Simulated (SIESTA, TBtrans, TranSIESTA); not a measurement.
# 5 layers of graphene between Ni(111) leads, 3.2 Å off each face: electron transport, part 4 of 4

Aim: the magnetoresistance of 5 layers of graphene between Ni(111) leads, 3.2 Å off each face. The current runs along the third cell vector; the first and last atoms are layers of the leads.

SIESTA 5.4.2, TranSIESTA 5.4.2 and TBtrans 5.4.2; PBE, numerical atomic orbitals (DZP), PseudoDojo norm-conserving files converted to PSML; Green functions with half-infinite leads (the session's first sound run).

So far, conductance (G₀): step 4 (T(E) at 0 V, case parallel) 0.00271.

**6. The junction at zero bias, case antiparallel**

This step: PBE, numerical atomic orbitals (DZP), PseudoDojo norm-conserving files converted to PSML; open system by non-equilibrium Green functions (TranSIESTA 5.4.2).

System of this step: 5 layers of graphene between Ni(111) leads, 3.2 Å off each face, antiparallel. The cell holds 29 atoms: 19 Ni and 10 C. Cell: a = 2.489 Å, b = 2.489 Å, c = 56.301 Å, α = 90.0°, β = 90.0°, γ = 60.0°. Regions: left electrode layer, 6 atoms (6 Ni); scattering region, 17 atoms (7 Ni and 10 C); right electrode layer, 6 atoms (6 Ni). The structure's axis is c.

Changed here: antiparallel.

The input, DEV.fdf:

```
SystemLabel DEV
NumberOfAtoms 29
NumberOfSpecies 2
%block ChemicalSpeciesLabel
  1 28 Ni
  2 6 C
%endblock ChemicalSpeciesLabel
LatticeConstant 1.0 Ang
%block LatticeVectors
  2.489016 0.000000 0.000000
  1.244508 2.155551 0.000000
  0.000000 0.000000 56.300913
%endblock LatticeVectors
AtomicCoordinatesFormat Ang
%block AtomicCoordinatesAndAtomicSpecies
  0.000000 0.000000 1.016136 1
  1.244508 0.718517 3.048409 1
  2.489016 1.437034 5.080682 1
  0.000000 0.000000 7.112955 1
  1.244508 0.718517 9.145228 1
  2.489016 1.437034 11.177501 1
  0.000000 0.000000 13.209774 1
  1.244508 0.718517 15.242047 1
  2.489016 1.437034 17.274320 1
  2.489016 1.437034 20.474320 2
  0.000000 0.000000 20.474320 2
  1.244508 0.718517 23.804320 2
  2.489016 1.437034 23.804320 2
  2.489016 1.437034 27.134320 2
  0.000000 0.000000 27.134320 2
  1.244508 0.718517 30.464320 2
  2.489016 1.437034 30.464320 2
  2.489016 1.437034 33.794320 2
  0.000000 0.000000 33.794320 2
  2.489016 1.437034 36.994320 1
  0.000000 0.000000 39.026593 1
  1.244508 0.718517 41.058866 1
  2.489016 1.437034 43.091139 1
  0.000000 0.000000 45.123412 1
  1.244508 0.718517 47.155685 1
  2.489016 1.437034 49.187958 1
  0.000000 0.000000 51.220231 1
  1.244508 0.718517 53.252504 1
  2.489016 1.437034 55.284777 1
%endblock AtomicCoordinatesAndAtomicSpecies
%block DM.InitSpin
  1 0.70
  2 0.70
  3 0.70
  4 0.70
  5 0.70
  6 0.70
  7 0.70
  8 0.70
  9 0.70
  20 -0.70
  21 -0.70
  22 -0.70
  23 -0.70
  24 -0.70
  25 -0.70
  26 -0.70
  27 -0.70
  28 -0.70
  29 -0.70
%endblock DM.InitSpin
XC.Functional GGA
XC.Authors PBE
PAO.BasisSize DZP
PAO.EnergyShift 0.01 Ry
PAO.SplitNorm 0.15
Mesh.Cutoff 300 Ry
ElectronicTemperature 300 K
Spin polarized
MaxSCFIterations 200
SCF.MustConverge true
SCF.DM.Tolerance 0.002
SCF.H.Tolerance 0.03 eV
TS.SCF.DM.Tolerance 0.0001
TS.SCF.H.Tolerance 2.205e-04 Ry
SCF.Mixer.Method Pulay
SCF.Mixer.Weight 0.05
SCF.Mixer.History 10
WriteMullikenPop 1
%block kgrid.MonkhorstPack
  10 0 0 0.0
  0 10 0 0.0
  0 0 2 0.0
%endblock kgrid.MonkhorstPack
%block TS.Elecs
  Left
  Right
%endblock TS.Elecs
%block TS.Elec.Left
  HS ELEC.TSHS
  DM-init bulk
  chemical-potential Left
  semi-inf-direction -A3
  electrode-position 1
  bulk true
  Eta 0.0001 eV
  Out-of-core false
  tbt.Out-of-core false
%endblock TS.Elec.Left
%block TS.Elec.Right
  HS ELECR.TSHS
  DM-init bulk
  chemical-potential Right
  semi-inf-direction +A3
  electrode-position end -1
  bulk true
  Eta 0.0001 eV
  Out-of-core false
  tbt.Out-of-core false
%endblock TS.Elec.Right
%block TS.ChemPots
  Left
  Right
%endblock TS.ChemPots
%block TS.ChemPot.Left
  mu V/2
  contour.eq
    begin
      C-Left
      T-Left
    end
%endblock TS.ChemPot.Left
%block TS.Contour.C-Left
  part circle
  from -130.0 eV + V/2 to -10 kT + V/2
  points 40
  method g-legendre
%endblock TS.Contour.C-Left
%block TS.Contour.T-Left
  part tail
  from prev to inf
  points 10
  method g-fermi
%endblock TS.Contour.T-Left
%block TS.ChemPot.Right
  mu -V/2
  contour.eq
    begin
      C-Right
      T-Right
    end
%endblock TS.ChemPot.Right
%block TS.Contour.C-Right
  part circle
  from -130.0 eV - V/2 to -10 kT - V/2
  points 40
  method g-legendre
%endblock TS.Contour.C-Right
%block TS.Contour.T-Right
  part tail
  from prev to inf
  points 10
  method g-fermi
%endblock TS.Contour.T-Right
TS.Elecs.Neglect.Principal true
TS.Contours.Eq.Pole 2.5 eV
%block TS.Contours.nEq
  neq
%endblock TS.Contours.nEq
%block TS.Contour.nEq.neq
  part line
  from -|V|/2 - 5 kT to |V|/2 + 5 kT
  delta 0.02 eV
  method mid-rule
%endblock TS.Contour.nEq.neq
Diag.ParallelOverK true
SaveElectrostaticPotential true
DM.UseSaveDM true
SolutionMethod transiesta
TS.Voltage 0 eV
TS.SCF.dQ.Converge false
TS.Contours.nEq.Eta 0.005 eV
```

Run with:

```console
> OMP_NUM_THREADS=1 mpirun -n 8 siesta DEV.fdf > antiparallel.scf0.out
```

The log of the run:

```text
[...]
initatomlists: Number of atoms, orbitals, and projectors:     29   491   422
siesta: k-grid: Number of k-points = 116
ts: Voltage                                         =    0.0000 Volts
Attempting to read DM, EDM from TSDE file... Failed...
Attempting to read DM from file... Failed...
InitMesh: MESH = 24 x 24 x 600 = 345600
[...]
iscf     Eharris(eV)        E_KS(eV)     FreeEng(eV)     dDmax    Ef(eV) dHmax(eV)
[...]
ts-scf:   50  -105528.929327  -105528.928645  -105528.928645  0.000137 -4.396044  0.005202
[...]
ts-scf:   52  -105528.932474  -105528.930243  -105528.930243  0.000255 -4.396044  0.001365
ts-q:   165.895   107.898     0.103   107.898     0.101 -0.290E-02 -0.693E+00
ts-scf:   53  -105528.928651  -105528.929450  -105528.929450  0.000016 -4.396044  0.001525
[...]
SCF Convergence by DM+H criterion
max |DM_out - DM_in|         :     0.0000157545
max |H_out - H_in|      (eV) :     0.0015253633
     Q(TS) - Q(dev)          :    -0.0028984225
SCF cycle converged after 53 iterations
Total charge                  [Q]  :    190.65185    191.34525    381.99710
Excess charge                [dQ]  : -2.89842E-03
siesta:         Total =  -88360.905382
siesta:         Fermi =      -4.396044
Job completed
```

It took 59 min on 8 MPI ranks of Arm Neoverse V2, shared host; peak memory 1.9 GiB.

This step gave:

```
orbitals                         : 491
excess charge of the open region : -0.0029 e
```

Mulliken moment by element, in μB:

```
element  atoms    mean  spread (r.m.s.)   least  largest
     Ni     19  -0.036            0.702  -0.732    0.732
      C     10   0.000            0.002  -0.004    0.004
```

The atoms farthest from the mean of their element:

```
atom        x, y, z (Å)  Mulliken moment (μB)
 Ni8  1.24, 0.72, 15.24                 0.732
 Ni9  2.49, 1.44, 17.27                 0.724
 Ni7  0.00, 0.00, 13.21                 0.700
 Ni6  2.49, 1.44, 11.18                 0.697
 Ni4   0.00, 0.00, 7.11                 0.696
 Ni3   2.49, 1.44, 5.08                 0.696
 Ni2   1.24, 0.72, 3.05                 0.696
 Ni1   0.00, 0.00, 1.02                 0.696
```

The open region is not held to a fixed charge; it ends 0.0029 electron under neutrality, which is small.

**7. T(E) at 0 V, case antiparallel**

This step: PBE, numerical atomic orbitals (DZP), PseudoDojo norm-conserving files converted to PSML; open system by non-equilibrium Green functions (TBtrans 5.4.2).

The input, TBT.fdf:

```
TS.Voltage 0 eV
%block TBT.k
  20 0 0 0.0
  0 20 0 0.0
  0 0 1 0.0
%endblock TBT.k
%block TBT.Contour.line
  from -1.02 eV to 1.02 eV
  delta 0.04 eV
  method mid-rule
%endblock TBT.Contour.line
TBT.T.Bulk true
TBT.DOS.Gf true
TBT.T.Eig 0
TBT.Elecs.Eta 0.0001 eV
%include DEV.fdf
```

Run with:

```console
> OMP_NUM_THREADS=1 mpirun -n 8 tbtrans TBT.fdf > antiparallel.tbt0.out
```

The log of the run:

```text
[set-up: chosen lines alone; mixer, timer, moment and ruler lines and repeats of a warning are left out throughout]
                           *  WELCOME TO TBtrans  *
reinit: Reading from file TBT.fdf
reinit: System Label: DEV
tbt: Number of transport k-points = 202
tbt: Electronic temperature (reference)             =  300.0000 K
tbt: No applied bias
tbt:           >> Electrodes <<
tbt: >> Left
tbt:   Chemical shift                               =    0.000000 eV
tbt:   Electronic temperature                       =  300.000000 K
[...]
Left principal cell is perfect!
 Right principal cell is perfect!
Region (17): [A]-device
  [ 7 -- 23 ]
  [ 1 -- 6 ]
  [ 7 -- 9 ]
  [ 24 -- 29 ]
  [ 21 -- 23 ]
Region (6): [TRI] device region
tbt: [memory] sum of electrode and sparse: 9.873 MB
tbt: Estimated file size of DEV.TBT_UP.nc: 19.426 MB
[...]
Currents (ensure entire Fermi function window):
Left -> Right, V [V] / I [A]:  0.00000     V /  0.00000     A
Left -> Right, V [V] / P [W]:  0.00000     V /  0.00000     W
[...]
tbt: Estimated file size of DEV.TBT_DN.nc: 19.426 MB
[...]
Currents (ensure entire Fermi function window):
Left -> Right, V [V] / I [A]:  0.00000     V /  0.00000     A
Left -> Right, V [V] / P [W]:  0.00000     V /  0.00000     W
```

Run time: 5.9 min. Hardware: 8 MPI ranks; peak memory 0.52 GiB.

This step gave:

| Item | Value |
| --- | --- |
| transmission of spin up | 7.12e-8 |
| transmission of spin down | 5.47e-8 |
| conductance | 5.71e-8 G₀ |
| conductance per area | 82396885 S/m² |

Each spin. The transmission by energy, zero at the Fermi level:

```
energy (eV)       up     down
     -1.000   1.4e-6   2.3e-6
     -0.920  0.00244  0.00446
     -0.880  0.00198  0.00352
     -0.800  0.00257  0.00462
     -0.720   2.9e-7   3.9e-7
     -0.640   1.4e-7   1.2e-7
     -0.600   1.0e-7   1.0e-7
     -0.520   6.1e-8   5.9e-8
     -0.440   6.7e-8   6.6e-8
     -0.360   1.6e-7   1.6e-7
     -0.320   1.0e-7   1.1e-7
     -0.240   6.0e-8   6.3e-8
     -0.160   5.4e-8   5.5e-8
     -0.120   5.0e-8   5.2e-8
     -0.040   6.7e-8   5.0e-8
      0.000   7.1e-8   5.5e-8
      0.040   5.6e-8   4.9e-8
      0.120   6.0e-8   4.5e-8
      0.160   4.0e-8   3.9e-8
      0.240   5.8e-8   1.1e-7
      0.320   5.3e-8   4.5e-8
      0.360   6.3e-8   4.9e-8
      0.440   5.3e-8   4.9e-8
      0.520   6.2e-8   5.7e-8
      0.600   6.9e-8   6.9e-8
      0.640   7.1e-8   7.8e-8
      0.720   6.3e-8   1.1e-7
      0.800   6.7e-8   2.5e-7
      0.880   2.0e-7   9.2e-7
      0.920   5.4e-7   2.0e-6
      1.000   5.4e-6   1.3e-5
```

The conductance is 5.7e-8 G0, 2.1e-5 times that of the case parallel. Per area that is a resistance of 12136 Ω µm².

**8. Magnetoresistance**

This step: magnetoresistance from the two alignments (SIESTA post-processed).

The two alignments give the magnetoresistance, (G parallel − G antiparallel) / G antiparallel.

Numbers from this step:

- conductance, parallel: 0.002706 G₀
- conductance, antiparallel: 5.71e-8 G₀
- magnetoresistance: 4742927 %

**9. Summary of results**

```
conductance, parallel     : 0.00271 G₀
conductance, antiparallel : 5.7e-8 G₀
magnetoresistance         : 4.7e6 %
```

In words: Turning one lead's moments takes the conductance from 0.00271 to 5.7e-8 G0, a magnetoresistance of (0.002706 − 5.71e-8) / 5.71e-8 = 4.7e6 %. In the case parallel the junction passes 0.22 % of what the lead's channels allow. A band edge or a sharp feature lies within a few thermal energies of the Fermi level, so the conductance differs from T(E_F), and it and the thermopower move with small shifts of the levels. Its spin polarisation (up − down)/(up + down) at the Fermi level is -100 %, and it runs from -100 to -99 % within 0.08 eV. The geometry stands as built, unrelaxed. In the case parallel T(E), summed over spins, doesn't run one way near the Fermi level; it lies from 1.0e-5 to 0.014 within 0.08 eV. The transverse mesh and the energy step were not refined, so the conductance is not shown to be converged. TranSIESTA warns that the electrodes have fewer than the 20 k-points along the current that it recommends. The spacings between layers are typed values. Moments are collinear throughout. Of the session's 8 records, 1 is not shown: repeated electrode runs and relaxations, cycles of the same form as earlier ones, some side tests of settings, or summaries that rest on unsound runs.

[Logs are printed without paths, hosts, clocks, repeated set-up lines and the standing remarks that a program may print on its own settings, such as how far it seeks lower states.]

[Hosts, paths, dates, database ids (printed as entryN), source tags and the programs' standing remarks are cut or masked in the printed files.]

[The hand estimate by Mott's formula is printed only where it lies within 25 % of the full integral.]
